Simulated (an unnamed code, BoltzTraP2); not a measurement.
# CdGeS2 (invented, CuAu-ordered zincblende type): band edges, effective masses and transport, part 2 of 4

Aim: where do the bands of CdGeS2 (invented, CuAu-ordered zincblende type) have their extrema, how heavy are electrons and holes, and what Seebeck coefficient follows?

unnamed code; DFT PBEsol, scalar-relativistic, plane waves, PAW.

So far, gap on the ground-state mesh (eV): step 3 (rough relaxation) 0.0918; step 4 (k-mesh 8×8×6, smearing width 0.01 eV, other force threshold) 0.179. The relaxed cell has a = 4.214, c = 5.853 Å (conventional setting).

### 5. Tight relaxation

The runs that follow take small differences, which need a base closer to rest than an ordinary relaxation gives.

input.yaml reads:

```yaml
crystal:
  lattice:
    - [4.2140418264, 0.0, 0.0]
    - [0.0, 4.2140418264, 0.0]
    - [0.0, 0.0, 5.8531716067]
  atoms:
    - { symbol: Cd, position: [0.0, 0.0, 0.0] }
    - { symbol: Ge, position: [0.5, 0.5, 0.5] }
    - { symbol: S, position: [0.0, 0.5, 0.2413511936] }
    - { symbol: S, position: [0.5, 0.0, 0.7586488064] }
kpoints:
  mp_grid: { grid: [8, 8, 6] }
hamiltonian:
  xc: pbesol
scf:
  occupations: { method: gaussian, width: 0.01 }
output:
  forces: true
  stress: true
  eigenvalues: true
relax:
  adjacent_minimum: "off"
  f_tol: 0.001
  max_steps: 60
  cell: { stress_tol: 0.01 }
```

Run with:

```sh
$ dft run input.yaml --threads 2 --pin off --max-ram 5120MiB --backend cpu --events-out ev --progress --plain --runs-dir out
```

Numbers of over 12 decimals in the logs are rounded to 6 here.

The program printed:

```text
[...]
Crystal: 4 atoms, lattice volume = 103.941 Å³
Basis set: ecut = 420 eV, 1983 PW (Γ), exchange–correlation on 60×60×80 points (8 copies of the dense FFT grid, shifted against one another)
Bands: 28, of which v1, the nominal top of the filled ones, is band 23 counted from 1 (22 counted from 0)
Symmetry: 8 space group operations
[...]
k-points: 60 of 384 (time reversal used)
[...]
--- Relaxed structure (2 steps of the walk, 2 accepted, 1 SCFs on fresh bases) ---
[...]
cell:  # Å, volume = 103.8615 Å³
    - [4.212677, 0.0, 0]
    - [0.0, 4.212677, 0.0]
    - [0, 0.0, 5.852460]
  atoms:
    - { symbol: Cd, position: [0, 0.0, 0] }
    - { symbol: Ge, position: [0.500000, 0.500000, 0.5] }
    - { symbol: S, position: [0, 0.500000, 0.241439] }
    - { symbol: S, position: [0.500000, 0.0, 0.758561] }
[key lines of the parts left out:]
SCF converged after 6 iterations
Free energy (F): -14208.350762 eV
Fermi energy:    6.888467 eV
P = ⅓ Tr σ = 0.0019 GPa (0.019 kbar)
```

The job ended after 17 s (2 threads of Intel Xeon Platinum 8488C (Sapphire Rapids), shared host; peak memory 0.52 GiB).

Little changed from the start: no atom moved by 0.005 Å and no cell edge by 0.1 %.

This step gave:

```yaml
pressure: 0.001901 GPa
volume_per_atom: 25.97 Å³
gap_on_the_ground_state_mesh: 0.1754 eV
direct_gap_on_the_ground_state_mesh: 1.028 eV
```

Between step 4 and this run (other force threshold) the value for the gap on the ground-state mesh moves from 0.179 eV to 0.175 eV.

### 6. Bands over the whole zone

Transport needs the bands over the whole zone. They are solved at fixed density on 14×14×10 points, with empty bands.

input.yaml reads:

```yaml
crystal:
  lattice:
    - [4.2126765512, 0.0, 0.0]
    - [0.0, 4.2126765512, 0.0]
    - [0.0, 0.0, 5.8524602275]
  atoms:
    - { symbol: Cd, position: [0.0, 0.0, 0.0] }
    - { symbol: Ge, position: [0.5, 0.5, 0.5] }
    - { symbol: S, position: [0.0, 0.5, 0.2414390159] }
    - { symbol: S, position: [0.5, 0.0, 0.7585609841] }
kpoints:
  mp_grid: { grid: [8, 8, 6] }
  band_path:
    path:
      - [[0.0, 0.0, 0.0], [0.0, 0.5, 0.0], [0.5, 0.5, 0.0], [0.0, 0.0, 0.0], [0.0, 0.0, 0.5], [0.0, 0.5, 0.5], [0.5, 0.5, 0.5], [0.0, 0.0, 0.5]]
      - [[0.0, 0.5, 0.0], [0.0, 0.5, 0.5]]
      - [[0.5, 0.5, 0.0], [0.5, 0.5, 0.5]]
    npoints: 8
hamiltonian:
  xc: pbesol
scf:
  occupations: { method: gaussian, width: 0.01 }
  n_extra_bands: 10
output:
  eigenvalues: true
  boltztrap: { nscf_kmesh: [14, 14, 10] }
checkpoint:
  read: start.run
  write: ck
  compress: false
  write_wavefunctions: false
  write_every: 100000
```

The program printed:

```text
Warning: checkpoint.read: basis.xc_grid differs: saved 2, current 1 (points along each axis for each point of the dense box; where the key is left out runs that use forces, runs that use the stress, dielectric runs by a finite field, finite-displacement phonons, runs of phonons.displacement_patterns under a GGA or a meta-GGA, phonons by method: dfpt, dielectric runs by the response, runs on support functions, runs on [...]
[...]
Crystal: 4 atoms, lattice volume = 103.862 Å³
Basis set: ecut = 420 eV, 1983 PW (Γ)
Bands: 33, of which v1, the nominal top of the filled ones, is band 23 counted from 1 (22 counted from 0)
Symmetry: 8 space group operations
[...]
k-points: 60 of 384 (time reversal used)
[...]
SCF iter   2: F=-14208.350850 eV  HF=-14208.350850 eV  |F-HF|=2.16e-10  |Δ(HF+E_count)|=   5.34e-8  Δρ=6.04e-7  dr2=3.28e-10  ethr=1.27e-12  ⟨swp⟩=5.6  Hψ=6537  notcnv=0
SCF 1 converged in 2 iterations: F = -14208.350850 eV  dr2 = 3.28e-10
[...]
NSCF: frozen V_eff on 75 k-points
[...]
SCF converged after 2 iterations
Free energy (F): -14208.350850 eV
[...]
Internal energy: -14208.350850 eV  (E = F + TS)
E sigma→0 (E₀):  -14208.350850 eV
Fermi energy:    6.888499 eV
[...]
--- Band table (eV; the first three rows and the last of 60) ---
  k-point 0: bands = [... 19 lower, 3.9591, 4.6305, 4.6788, 4.6788, 7.0452, 7.9145, 9.1144, 9.1144, ... 6 higher]
  k-point 1: bands = [... 19 lower, 3.3725, 4.5264, 4.5264, 5.1578, 7.0714, 8.0526, 9.2862, 9.2862, ... 6 higher]
  k-point 2: bands = [... 19 lower, 3.0112, 4.1872, 4.1872, 5.7165, 7.0452, 8.4930, 9.5957, 9.6504, ... 6 higher]
  k-point 59: bands = [... 19 lower, 2.4894, 2.4894, 2.8380, 6.8008, 9.0313, 9.0313, 10.6362, 11.1718, ... 6 higher]
```

Run time: 20 s. Hardware: 2 threads; peak memory 0.65 GiB; 39 s of CPU time.

Electronic bands along the path, in eV, zero at the Fermi level of the run; v1 is the highest filled band, c1 the lowest empty one:

```
    point     v4     v3     v2     v1    c1    c2    c3    c4
        Γ  -2.93  -2.26  -2.21  -2.21  0.16  1.03  2.23  2.23
  halfway  -3.89  -2.98  -2.36  -1.32  1.15  1.76  2.35  2.51
        X  -4.11  -3.50  -2.64  -0.98  2.21  2.29  2.47  2.74
  halfway  -4.07  -4.02  -3.34  -0.51  1.14  1.42  2.81  3.21
        M  -4.03  -4.03  -3.44  -0.85  0.47  0.47  2.28  4.79
  halfway  -4.37  -3.27  -3.11  -0.58  0.98  2.33  2.46  2.84
        Γ  -2.93  -2.26  -2.21  -2.21  0.16  1.03  2.23  2.23
  halfway  -3.90  -2.52  -2.52  -1.42  0.18  1.35  2.58  2.58
        Z  -3.72  -2.92  -2.92  -0.94  0.09  2.08  2.40  2.96
  halfway  -3.58  -3.13  -2.76  -1.24  0.98  1.85  2.59  3.07
        R  -3.26  -2.70  -2.58  -2.26  0.61  2.21  2.60  3.48
  halfway  -3.83  -3.65  -3.19  -0.76  1.68  1.97  3.38  3.56
        A  -4.40  -4.40  -4.05  -0.09  2.14  2.14  3.75  4.28
  halfway  -4.22  -2.98  -2.93  -0.76  1.23  2.53  2.60  3.46
        Z  -3.72  -2.92  -2.92  -0.94  0.09  2.08  2.40  2.96
jump to X  -4.11  -3.50  -2.64  -0.98  2.21  2.29  2.47  2.74
  halfway  -3.50  -3.36  -2.61  -1.50  1.34  2.33  2.38  3.19
        R  -3.26  -2.70  -2.58  -2.26  0.61  2.21  2.60  3.48
jump to M  -4.03  -4.03  -3.44  -0.85  0.47  0.47  2.28  4.79
  halfway  -4.22  -4.22  -3.74  -0.48  1.15  1.15  2.90  4.59
        A  -4.40  -4.40  -4.05  -0.09  2.14  2.14  3.75  4.28
```

The path shows an indirect gap of 0.18 eV (valence top at A, conduction bottom at Z). The least direct gap is 1.03 eV.

### 7. Search between mesh points

An extremum need not lie on a mesh point. Small steps around each candidate give slope and curvature, and a Newton step moves towards the true extremum.

input.yaml, the sections that differ from step 6:

```yaml
kpoints:
  mp_grid: { grid: [8, 8, 6] }
output:
  eigenvalues: true
  eigenstates:
    kpoints:
      - [0.214285714, -0.5, 0.0]
      - [0.25, -0.5, 0.0]
      - [0.214285714, -0.464285714, 0.0]
      - [0.214285714, -0.5, 0.049616066]
      - [0.239539528, -0.474746186, 0.0]
      - [0.239539528, -0.525253814, 0.0]
      - [0.239539528, -0.5, 0.035083857]
      - [0.239539528, -0.5, -0.035083857]
      - [0.214285714, -0.474746186, 0.035083857]
      - [0.214285714, -0.474746186, -0.035083857]
      - [0.178571429, -0.5, 0.0]
      - [0.214285714, -0.535714286, 0.0]
      - [0.214285714, -0.5, -0.049616066]
      - [0.189031901, -0.525253814, 0.0]
      - [0.189031901, -0.474746186, 0.0]
      - [0.189031901, -0.5, -0.035083857]
      - [0.189031901, -0.5, 0.035083857]
      - [0.214285714, -0.525253814, -0.035083857]
      - [0.214285714, -0.525253814, 0.035083857]
# crystal, hamiltonian, scf, checkpoint: as in step 6
```

The program printed:

```text
[...]
Crystal: 4 atoms, lattice volume = 103.862 Å³
Basis set: ecut = 420 eV, 1983 PW (Γ)
Bands: 33, of which v1, the nominal top of the filled ones, is band 23 counted from 1 (22 counted from 0)
Symmetry: 8 space group operations
[...]
k-points: 60 of 384 (time reversal used)
[...]
SCF iter   2: F=-14208.350850 eV  HF=-14208.350850 eV  |F-HF|=2.16e-10  |Δ(HF+E_count)|=   5.34e-8  Δρ=6.04e-7  dr2=3.28e-10  ethr=1.27e-12  ⟨swp⟩=5.6  Hψ=6537  notcnv=0
SCF 1 converged in 2 iterations: F = -14208.350850 eV  dr2 = 3.28e-10
[...]
SCF converged after 2 iterations
Free energy (F): -14208.350850 eV
[...]
Internal energy: -14208.350850 eV  (E = F + TS)
E sigma→0 (E₀):  -14208.350850 eV
Fermi energy:    6.888499 eV
[...]
--- Band table (eV; the first three rows and the last of 60) ---
  k-point 0: bands = [... 19 lower, 3.9591, 4.6305, 4.6788, 4.6788, 7.0452, 7.9145, 9.1144, 9.1144, ... 6 higher]
  k-point 1: bands = [... 19 lower, 3.3725, 4.5264, 4.5264, 5.1578, 7.0714, 8.0526, 9.2862, 9.2862, ... 6 higher]
  k-point 2: bands = [... 19 lower, 3.0112, 4.1872, 4.1872, 5.7165, 7.0452, 8.4930, 9.5957, 9.6504, ... 6 higher]
  k-point 59: bands = [... 19 lower, 2.4894, 2.4894, 2.8380, 6.8008, 9.0313, 9.0313, 10.6362, 11.1718, ... 6 higher]
```

Run time: 5.4 s. Hardware: 2 threads; peak memory 0.49 GiB.

### 8. Search between mesh points

input.yaml, the sections that differ from step 7:

```yaml
output:
  eigenvalues: true
  eigenstates:
    kpoints:
      - [0.226716518, -0.5, 0.0]
      - [0.23862128, -0.5, 0.0]
      - [0.226716518, -0.488095238, 0.0]
      - [0.226716518, -0.5, 0.016538689]
      - [0.235134456, -0.491582062, 0.0]
      - [0.235134456, -0.508417938, 0.0]
      - [0.235134456, -0.5, 0.011694619]
      - [0.235134456, -0.5, -0.011694619]
      - [0.226716518, -0.491582062, 0.011694619]
      - [0.226716518, -0.491582062, -0.011694619]
      - [0.214811756, -0.5, 0.0]
      - [0.226716518, -0.511904762, 0.0]
      - [0.226716518, -0.5, -0.016538689]
      - [0.21829858, -0.508417938, 0.0]
      - [0.21829858, -0.491582062, 0.0]
      - [0.21829858, -0.5, -0.011694619]
      - [0.21829858, -0.5, 0.011694619]
      - [0.226716518, -0.508417938, -0.011694619]
      - [0.226716518, -0.508417938, 0.011694619]
# crystal, kpoints, hamiltonian, scf, checkpoint: as in step 7
```

The program printed:

```text
[...]
Crystal: 4 atoms, lattice volume = 103.862 Å³
Basis set: ecut = 420 eV, 1983 PW (Γ)
Bands: 33, of which v1, the nominal top of the filled ones, is band 23 counted from 1 (22 counted from 0)
Symmetry: 8 space group operations
[...]
k-points: 60 of 384 (time reversal used)
[...]
--- Band table (eV; the first three rows and the last of 60) ---
  k-point 0: bands = [... 19 lower, 3.9591, 4.6305, 4.6788, 4.6788, 7.0452, 7.9145, 9.1144, 9.1144, ... 6 higher]
  k-point 1: bands = [... 19 lower, 3.3725, 4.5264, 4.5264, 5.1578, 7.0714, 8.0526, 9.2862, 9.2862, ... 6 higher]
  k-point 2: bands = [... 19 lower, 3.0112, 4.1872, 4.1872, 5.7165, 7.0452, 8.4930, 9.5957, 9.6504, ... 6 higher]
  k-point 59: bands = [... 19 lower, 2.4894, 2.4894, 2.8380, 6.8008, 9.0313, 9.0313, 10.6362, 11.1718, ... 6 higher]
[key lines of the parts left out:]
SCF converged after 2 iterations
Free energy (F): -14208.350850 eV
Fermi energy:    6.888499 eV
```

Elapsed: 5.2 s, on 2 threads; peak memory 0.47 GiB; 10 s of CPU time.

### 9. Curvature at the band edges

Central differences along 13 directions give the curvature at each extremum. Two step lengths are used, which the caption names.

input.yaml, the sections that differ from step 8:

```yaml
output:
  eigenvalues: true
  eigenstates:
    kpoints:
      - [0.0, 0.0, -0.5]
      - [0.005363746, 0.0, -0.5]
      - [0.0, 0.005363746, -0.5]
      - [0.0, 0.0, -0.492548416]
      - [0.003792741, 0.003792741, -0.5]
      - [0.003792741, -0.003792741, -0.5]
      - [0.003792741, 0.0, -0.494730935]
      - [0.003792741, 0.0, -0.505269065]
      [... 257 more points cut here ...]
# crystal, kpoints, hamiltonian, scf, checkpoint: as in step 8
```

The program printed:

```text
[...]
Crystal: 4 atoms, lattice volume = 103.862 Å³
Basis set: ecut = 420 eV, 1983 PW (Γ)
Bands: 33, of which v1, the nominal top of the filled ones, is band 23 counted from 1 (22 counted from 0)
Symmetry: 8 space group operations
[...]
k-points: 60 of 384 (time reversal used)
[...]
SCF iter   2: F=-14208.350850 eV  HF=-14208.350850 eV  |F-HF|=2.16e-10  |Δ(HF+E_count)|=   5.34e-8  Δρ=6.04e-7  dr2=3.28e-10  ethr=1.27e-12  ⟨swp⟩=5.6  Hψ=6537  notcnv=0
SCF 1 converged in 2 iterations: F = -14208.350850 eV  dr2 = 3.28e-10
[...]
SCF converged after 2 iterations
Free energy (F): -14208.350850 eV
[...]
Internal energy: -14208.350850 eV  (E = F + TS)
E sigma→0 (E₀):  -14208.350850 eV
Fermi energy:    6.888499 eV
[...]
--- Band table (eV; the first three rows and the last of 60) ---
  k-point 0: bands = [... 19 lower, 3.9591, 4.6305, 4.6788, 4.6788, 7.0452, 7.9145, 9.1144, 9.1144, ... 6 higher]
  k-point 1: bands = [... 19 lower, 3.3725, 4.5264, 4.5264, 5.1578, 7.0714, 8.0526, 9.2862, 9.2862, ... 6 higher]
  k-point 2: bands = [... 19 lower, 3.0112, 4.1872, 4.1872, 5.7165, 7.0452, 8.4930, 9.5957, 9.6504, ... 6 higher]
  k-point 59: bands = [... 19 lower, 2.4894, 2.4894, 2.8380, 6.8008, 9.0313, 9.0313, 10.6362, 11.1718, ... 6 higher]
```

Wall time 21 s (2 threads); peak memory 0.72 GiB; 41 s of CPU time.

This step gave:

| Item | Value |
| --- | --- |
| gap | 0.1754 eV |
| least direct gap at the extrema | 1.028 eV |

Principal masses from central differences at 0.008 and 0.03 1/Å; none where several bands meet, where no mass tensor could be fitted or where the gap at the point is too small for a parabola. Band extrema:

```
      band          point      k1    k2    k3  valleys in the zone  degeneracy  E - E_VBM (eV)  direct gap there (eV)  m1 (m_e)  m2 (m_e)  m3 (m_e)  DOS mass of one valley (m_e)  conductivity mass (m_e)  non-parabolicity (1/eV)
conduction              Z       0     0  -0.5                    1           1          0.1754                  1.028     0.435     0.435      1.18                         0.607                    0.551                        -
conduction              Γ       0     0     0                    1           1          0.2444                  2.366     0.365     0.365      3.16                         0.749                    0.518                        -
conduction              M    -0.5  -0.5     0                    1           2          0.5611                  1.321         -         -         -                             -                        -                        -
   valence              A    -0.5  -0.5  -0.5                    1           1               0                  2.231     0.543     0.848     0.848                         0.731                    0.714                        -
   valence  (0.23,-0.5,0)  0.2258  -0.5     0                    4           1         -0.4096                   1.75     0.476     0.639      9.95                          1.45                    0.796                        -
```

Cartesian directions of the cell. Directional masses, by row:

```
      band          point  branch from the edge  offset from the edge (eV)  m along 100 (m_e)  m along 010 (m_e)  m along 001 (m_e)  m along 110 (m_e)  m along 101 (m_e)  m along 011 (m_e)  m along 111 (m_e)
conduction              Z                     1                          0              0.435              0.435               1.19              0.436              0.635              0.635              0.551
conduction              Γ                     1                          0              0.365              0.365               3.13              0.365              0.657              0.657              0.516
conduction              M                     1                          0              0.669              0.669              0.363               1.29              0.471              0.471              0.697
conduction              M                     2                          0              0.466              0.466              0.363              0.349              0.408              0.408              0.353
   valence              A                     1                          0              0.846              0.846              0.542              0.848              0.662              0.662              0.715
   valence  (0.23,-0.5,0)                     1                          0              0.476               9.57              0.639              0.909              0.544                1.2              0.797
```

The refined gap is 0.175 eV, within a few meV of the value on the ground-state mesh.

[end of part 2 of 4]

[Launcher and loader lines and one remark on files are left out of these logs.]

[Logs are printed without paths, hosts, clocks, repeated set-up lines and the standing remarks that a program may print on its own settings, such as how far it seeks lower states.]

[Hosts, paths, dates, database ids (printed as entryN), source tags and the programs' standing remarks are cut or masked in the printed files.]
